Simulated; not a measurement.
# Simulated STM of Pb(100)-c(2x2)-N, bridge site, part 3 of 3

Wanted: filled- and empty-state images of Pb(100)-c(2x2)-N, bridge site.

Plane-wave DFT, PBE, built-in PAW (the session's first sound run).

So far, work function, upper face (eV): step 2 (relaxation, PBE) 5.51; step 3 (images and spectra, PBE) 5.51; step 4 (another functional: hamiltonian.xc = "lda") 5.85.

**5. Another functional: hamiltonian.xc = "r2scan"**

This step: plane-wave DFT, r2SCAN, built-in PAW; Tersoff-Hamann images, but for the change named below.

The geometry is kept and the functional is r2SCAN; other changes against the main runs: but for the change named below files and cutoff 420 → 500.

Contents of input.yaml:

```yaml
crystal:
  lattice:
    - [4.95, 0.0, 0.0]
    - [0.0, 4.95, 0.0]
    - [0.0, 0.0, 25.7794162949]
  atoms:
    - { symbol: Pb, position: [0.0, 0.5, 0.3297204212] }
    - { symbol: Pb, position: [0.5, 0.0, 0.3297204212] }
    - { symbol: Pb, position: [0.0, 0.0, 0.4257272498] }
    - { symbol: Pb, position: [0.5, 0.5, 0.4257272498] }
    - { symbol: Pb, position: [0.0054571423, 0.5054571423, 0.5257723408] }
    - { symbol: Pb, position: [0.4945428577, -0.0054571423, 0.5257723408] }
    - { symbol: Pb, position: [-0.0004177733, 0.0004177733, 0.6350876883] }
    - { symbol: Pb, position: [0.5004177733, 0.4995822267, 0.6350876883] }
    - { symbol: "N", position: [0.25, 0.75, 0.6812676511] }
kpoints:
  mp_grid: { grid: [12, 12, 1] }
hamiltonian:
  xc: r2scan
scf:
  occupations: { method: fermi_dirac, width: 0.05 }
  convergence: { dr2_threshold: 1.0e-09 }
  n_extra_bands: 20
efield:
  axis: 3
  dipole_correction: true
  ramp_position: 0.97
  ramp_width: 0.06
output:
  band_densities: [{ e_range: [-0.4, 0] }, { e_range: [0, 0.4] }]
  write_potential: true
  write_density: true
  volumetric_format: npy
```

The run is started by

```
> dft run input.yaml --threads 4 --pin off --max-ram 6144MiB --backend cpu --events-out ev --progress --plain --runs-dir out
```

Numbers of over 12 decimals in the logs are rounded to 6 here.

Output:

```text
[...]
Crystal: 9 atoms, lattice volume = 631.660 Å³
Basis set: ecut = 500 eV, 16011 PW (Γ), exchange–correlation on 160×160×768 points (64 copies of the dense FFT grid, shifted against one another)
Bands: 79, of which v1, the nominal top of the filled ones, is band 59 counted from 1 (58 counted from 0)
Symmetry: 4 space group operations
[...]
k-points: 43 of 144
[...]
SCF iter   1: F=—  HF=-95747.723171 eV  |F-HF|=—  |Δ(HF+E_count)|=         —  Δρ=4.85e-3  dr2=3.13e-1  dr2_τ=5.27e-2  ethr=1.77e-3  p=-0.251 e·Å  D=-7.18e-2 V/Å  ΔV_dip=1.85 eV  dr2_dipole=8.09e-2  V_vac-E_F(+/−)=5.64/3.79 eV  ⟨swp⟩=8.1  Hψ=17235  notcnv=0  defer=247
[...]
SCF iter  10: F=-95747.729049 eV  HF=-95747.729049 eV  |F-HF|=1.02e-10  |Δ(HF+E_count)|=   2.12e-9  Δρ=1.79e-7  dr2=4.66e-10  dr2_τ=2.08e-11  ethr=1.00e-12  p=-0.237 e·Å  D=-6.78e-2 V/Å  ΔV_dip=1.75 eV  dr2_dipole=1.50e-11  V_vac-E_F(+/−)=5.65/3.91 eV  ⟨swp⟩=13.2  Hψ=19912  notcnv=0
SCF 1 converged in 10 iterations: F = -95747.729049 eV  dr2 = 4.66e-10
[...]
SCF converged after 10 iterations
Free energy (F): -95747.729049 eV
[...]
Internal energy: -95747.687039 eV  (E = F + TS)
E sigma→0 (E₀):  -95747.708044 eV
Entropy (-TS):   -0.042010 eV (-4.668 meV/atom)
Fermi energy:    1.363265 eV
Dipole field:    D = -0.067773 V/Å  (p = -0.236580 e·Å, saw-weighted, corrected)
Work function:   Φ+ = 5.6527 eV   Φ− = 3.9055 eV
[...]
--- Band table (eV; the first three rows and the last of 43) ---
  k-point 0: bands = [... 55 lower, 0.2402, 0.3119, 0.9998, 1.1902, 2.1345, 2.4364, 2.4538, 2.4910, ... 16 higher]
  k-point 1: bands = [... 55 lower, 0.2860, 0.3329, 1.0146, 1.1902, 1.8678, 2.3691, 2.7015, 2.8827, ... 16 higher]
  k-point 2: bands = [... 55 lower, 0.3186, 0.4294, 1.0519, 1.2001, 1.6385, 2.4736, 3.0013, 3.0902, ... 16 higher]
  k-point 42: bands = [... 55 lower, -0.9845, -0.5827, 0.4334, 1.3998, 1.7796, 2.7323, 2.8784, 3.5556, ... 16 higher]
--- Band densities, each state counted as filled ---
  window                                       electrons  max residual (eV)  cut levels
  e_range: [-0.4, 0]                            2.444444             4.0e-6           0
  e_range: [0, 0.4]                             1.875000             1.9e-5           0
```

Wall time 66 s (4 threads of Intel Xeon 6975P-C (Granite Rapids), shared host); peak memory 4.3 GiB; 4.3 min of CPU time.

This step gave:

```
energy at zero smearing        : -95747.7080 eV
work function, upper face      : 5.653 eV
work function, lower face      : 3.906 eV
dipole along the normal        : -0.2366 e·Å
decay constant at -0.4 V       : 1.418 Å⁻¹
decay constant at +0.4 V       : 1.331 Å⁻¹
step between the vacuum levels : 1.747 eV
```

Tip height over the top atom over a1 and a2. Constant current at the density 1.179e-06 e/Å^3, sample bias -0.4 V.

Values in Å, 12 rows by 16 columns, each cell a mean:
```
3.45 3.54 3.61 3.66 3.70 3.70 3.69 3.65 3.58 3.52 3.44 3.37 3.31 3.29 3.30 3.36
3.55 3.63 3.69 3.74 3.76 3.76 3.73 3.69 3.61 3.53 3.44 3.37 3.32 3.32 3.36 3.44
3.61 3.69 3.74 3.78 3.79 3.78 3.74 3.69 3.60 3.51 3.43 3.35 3.32 3.35 3.42 3.51
3.64 3.70 3.75 3.78 3.78 3.75 3.71 3.64 3.55 3.46 3.37 3.32 3.33 3.38 3.46 3.54
3.62 3.68 3.71 3.73 3.72 3.69 3.63 3.56 3.46 3.38 3.32 3.30 3.32 3.38 3.46 3.54
3.57 3.61 3.64 3.65 3.63 3.59 3.53 3.45 3.36 3.30 3.28 3.28 3.33 3.38 3.44 3.50
3.49 3.52 3.53 3.53 3.50 3.46 3.40 3.34 3.28 3.27 3.28 3.30 3.33 3.37 3.41 3.44
3.41 3.42 3.42 3.41 3.39 3.36 3.32 3.29 3.28 3.28 3.30 3.32 3.34 3.36 3.37 3.39
3.33 3.33 3.33 3.33 3.33 3.32 3.31 3.30 3.31 3.32 3.33 3.34 3.35 3.35 3.34 3.34
3.28 3.29 3.31 3.33 3.36 3.38 3.38 3.38 3.37 3.37 3.36 3.35 3.34 3.33 3.31 3.29
3.28 3.32 3.37 3.42 3.47 3.48 3.49 3.48 3.45 3.42 3.39 3.36 3.33 3.30 3.28 3.27
3.34 3.41 3.48 3.54 3.58 3.60 3.59 3.57 3.52 3.47 3.42 3.36 3.31 3.28 3.27 3.28
```
Columns: a1 from 0 to 0.95; rows upwards: a2 from 0 to 0.95.

Tip height over the top atom over a1 and a2. Constant current at the density 7.414e-07 e/Å^3, sample bias +0.4 V.

Ten even steps from '0' (3.38 Å) to '9' (3.70 Å):
```
23456777765432100001
34677888876532100012
45788999876532110123
56789999876532111124
67899999876432111234
67899998765421111235
67899988754321011235
67888877643210001235
56777765432100001234
45666654321000001223
34555443210000001123
23333322100000001112
22222211000000001111
11111110000000011111
00011111000000111000
00001111111111110000
00011222222111100000
00122333332211100000
01234455543321100000
12345666654322100000
```
Columns: a1 from 0 to 0.95; rows upwards: a2 from 0 to 0.95.

The work function comes to 5.65 eV, +0.14 eV from the first level.

**6. Varying the input**

This step: plane-wave DFT, PBE, built-in PAW; Tersoff-Hamann images.

A run with a changed input: it repeats the earlier run that gave the images with kpoints.mp_grid.grid from [12, 12, 1] to [3, 3, 1]; its output block differs too.

input.yaml, as its differences from that of step 5:

```diff
@@ -16,5 +16,5 @@
 kpoints:
-  mp_grid: { grid: [12, 12, 1] }
+  mp_grid: { grid: [3, 3, 1] }
 hamiltonian:
-  xc: r2scan
+  xc: pbe
 scf:
```

Output:

```text
[...]
Crystal: 9 atoms, lattice volume = 631.660 Å³
Basis set: ecut = 420 eV, 12387 PW (Γ)
Bands: 79, of which v1, the nominal top of the filled ones, is band 59 counted from 1 (58 counted from 0)
Symmetry: 4 space group operations
[...]
k-points: 4 of 9
[...]
SCF iter   1: F=—  HF=-95631.448051 eV  |F-HF|=—  |Δ(HF+E_count)|=         —  Δρ=3.21e-3  dr2=2.00e-1  ethr=1.77e-3  p=-0.251 e·Å  D=-7.18e-2 V/Å  ΔV_dip=1.85 eV  dr2_dipole=6.93e-2  V_vac-E_F(+/−)=5.62/3.77 eV  ⟨swp⟩=7.8  Hψ=1542  notcnv=0  defer=21
[...]
SCF iter  10: F=-95631.431654 eV  HF=-95631.431654 eV  |F-HF|=3.49e-10  |Δ(HF+E_count)|=  9.31e-10  Δρ=1.48e-7  dr2=2.73e-10  ethr=1.00e-12  p=-0.197 e·Å  D=-5.65e-2 V/Å  ΔV_dip=1.46 eV  dr2_dipole=2.22e-11  V_vac-E_F(+/−)=5.47/4.02 eV  ⟨swp⟩=16.5  Hψ=1725  notcnv=0
SCF 1 converged in 10 iterations: F = -95631.431654 eV  dr2 = 2.73e-10
[...]
SCF converged after 10 iterations
Free energy (F): -95631.431654 eV
[...]
Internal energy: -95631.385809 eV  (E = F + TS)
E sigma→0 (E₀):  -95631.408731 eV
Entropy (-TS):   -0.045845 eV (-5.094 meV/atom)
Fermi energy:    1.386602 eV
Dipole field:    D = -0.056460 V/Å  (p = -0.197090 e·Å, saw-weighted, corrected)
Work function:   Φ+ = 5.4733 eV   Φ− = 4.0178 eV
[...]
--- Band table (eV) ---
  k-point 0: bands = [... 55 lower, 0.3482, 0.4597, 1.1108, 1.2727, 2.2523, 2.4879, 2.5320, 2.5416, ... 16 higher]
  k-point 1: bands = [... 55 lower, 0.5849, 0.9757, 1.1391, 1.5370, 1.8991, 2.0723, 2.1555, 2.5243, ... 16 higher]
  k-point 2: bands = [... 55 lower, -0.3936, 0.6277, 0.7681, 1.2011, 2.1045, 2.5665, 3.2248, 3.6712, ... 16 higher]
  k-point 3: bands = [... 55 lower, -0.2128, 0.2115, 1.2912, 1.3313, 1.4860, 2.6195, 2.9086, 3.2713, ... 16 higher]
--- Band densities, each state counted as filled ---
  window                                       electrons  max residual (eV)  cut levels
  e_range: [-0.4, 0]                            2.666667             4.5e-6           0
  e_range: [0, 0.4]                             1.333333             3.0e-5           0
```

It took 3.6 s on 4 threads; peak memory 1.2 GiB.

```tsv
quantity	this run	earlier run	difference
work function, upper face (eV)	5.473	5.513	-0.039
work function, lower face (eV)	4.018	3.830	0.19
dipole along the normal (e·Å)	-0.1971	-0.2278	0.031
decay constant at -0.4 V (Å⁻¹)	1.365	1.387	-0.022
corrugation at -0.4 V, setpoint from 3.5 Å (Å)	1.012	0.5788	0.43
decay constant at +0.4 V (Å⁻¹)	1.462	1.298	0.16
corrugation at +0.4 V, setpoint from 3.5 Å (Å)	0.8578	0.3544	0.50
```

What moves beyond 0.01 in its unit (for the dipole 0.5 % and 5e-5 e·Å, for corrugations under 0.1 Å a tenth of their size): corrugation at +0.4 V, setpoint from 3.5 Å (+0.503 Å), corrugation at -0.4 V, setpoint from 3.5 Å (+0.433 Å), dipole along the normal (+0.0307 e·Å), work function, lower face (+0.188 eV) and decay constant at +0.4 V (+0.164 Å⁻¹), among others.

The change shows in the results, which are not taken further.

**7. A changed input**

An input spoilt on purpose, to show how the run answers: it repeats the earlier run that gave the images with efield.amplitude to 0 and efield.dipole_correction from true to false, and scf.max_iter set to 60; its output block differs too.

input.yaml, as its differences from that of step 6:

```diff
@@ -16,3 +16,3 @@
 kpoints:
-  mp_grid: { grid: [3, 3, 1] }
+  mp_grid: { grid: [12, 12, 1] }
 hamiltonian:
@@ -23,7 +23,9 @@
   n_extra_bands: 20
+  max_iter: 60
 efield:
   axis: 3
-  dipole_correction: true
+  dipole_correction: false
   ramp_position: 0.97
   ramp_width: 0.06
+  amplitude: 0
 output:
```

Output:

```text
Error: invalid value for `efield.amplitude`: is zero with dipole_correction: false — the section would apply nothing; set a non-zero amplitude, enable dipole_correction, or remove the block
```

The job ended after 0.02 s (4 threads; peak memory 0.042 GiB).

The input was rejected at the start.

The program's message: “Error: invalid value for `efield.amplitude`: is zero with dipole_correction: false — the section would apply nothing; set a non-zero amplitude, enable dipole_correction, or remove the block”

The fault put into the input: a field block that applies nothing.

**8. Summary of results**

- work function: 5.51 eV
- filled states, sample bias -0.05 V, setpoint the mean density at 3.5 Å: corrugation 0.58 Å, highest 1.2 Å off the nearest upper atom (N)
- filled states, sample bias -0.4 V, setpoint the mean density at 3.5 Å: corrugation 0.58 Å, highest over N
- filled states, sample bias -1.2 V, setpoint the mean density at 3.5 Å: corrugation 0.80 Å, highest over N
- empty states, sample bias +0.05 V, setpoint the mean density at 3.5 Å: corrugation 0.31 Å, highest 1.0 Å off the nearest upper atom (N)
- empty states, sample bias +0.4 V, setpoint the mean density at 3.5 Å: corrugation 0.35 Å, highest over N
- empty states, sample bias +1.2 V, setpoint the mean density at 3.5 Å: corrugation 0.40 Å, highest over N

The bright spots lie over a site between the upper atoms or, by bias and height, over N in the filled states and over a point to the side of N or, by bias and height, over N in the empty states, with corrugations from 0.31 to 0.80 Å. Between 3 and 5 Å the density falls as exp(−2κz) with κ from 1.24 to 1.42 Å⁻¹, so the current drops by a factor of 12 to 17 per ångström. Windows of 0.1 eV or less hold few states of the mesh, so their images are sensitive to sampling. The Tersoff-Hamann model takes an s-wave tip and leaves out forces between tip and sample. The in-plane cell was held at the value typed in, not relaxed. Spin-orbit coupling is left out, which matters for the bands of elements this heavy.

[Logs are printed without paths, hosts, clocks, repeated set-up lines and the standing remarks that a program may print on its own settings, such as how far it seeks lower states.]

[Hosts, paths, dates, database ids (printed as entryN), source tags and the programs' standing remarks are cut or masked in the printed files.]
